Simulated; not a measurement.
Computed results, one entry a study.

```cif
data_rh
_symmetry_space_group_name_H-M 'P 1'
_symmetry_Int_Tables_number 1
_cell_length_a 3.8000
_cell_length_b 2.6870
_cell_length_c 26.0610
_cell_angle_alpha 90.000
_cell_angle_beta 90.000
_cell_angle_gamma 90.000
_cell_volume 266.10
loop_
_atom_site_label
_atom_site_type_symbol
_atom_site_fract_x
_atom_site_fract_y
_atom_site_fract_z
_atom_site_occupancy
Rh1 Rh 0.00000 0.00000 0.34534 1
Rh2 Rh 0.50000 0.50000 0.39690 1
Rh3 Rh 0.00000 0.00000 0.44845 1
Rh4 Rh 0.50000 0.50000 0.50000 1
Rh5 Rh 0.00000 0.00000 0.55155 1
Rh6 Rh 0.50000 0.50000 0.60310 1
Rh7 Rh 0.00000 0.00000 0.65466 1
_calc_subject 'Work function of Rh(110): what the settings cost and change'
_calc_method 'plane-wave DFT, PBE, built-in PAW (and 7 further levels or steps)'
_calc_program 'unnamed code'
_calc_settings_of_one_run 'metal Rh, face 110, setting PBE, built-in PAW (420 eV)'
_calc_cost '11 runs, 64 min in all on 4 threads of Arm Neoverse N1, shared host (the runs of this entry)'
_calc_notes 'The program’s warnings: xc potential rough in thin density. The ladder’s slabs use the tabulated experimental lattice constant (two decimals; a low-temperature value for the alkali metals).'
_calc_work_function_pbe_dft_paw_420_ev '4.678 eV'
_calc_work_function_lda_dft_paw_420_ev '5.059 eV'
_calc_work_function_rpbe_dft_paw_420_ev '4.499 eV'
_calc_work_function_r2scan_dft_paw_500_ev '4.657 eV'
_calc_work_function_lda_norm_conserving_1197_ev '5.061 eV'
_calc_work_function_pbe_all_layers_relaxed '4.697 eV'
_calc_work_function_pbe_with_spin_orbit_coupling_420_ev '4.672 eV'
```

[Logs are printed without paths, hosts, clocks, repeated set-up lines and the standing remarks that a program may print on its own settings, such as how far it seeks lower states.]

[Hosts, paths, dates, database ids (printed as entryN), source tags and the programs' standing remarks are cut or masked in the printed files.]

[Maps of the electrostatic potential energy from the program leave out the sawtooth potential of an applied field or a dipole correction, so their vacuum need not be flat; planar profiles and work functions include it.]
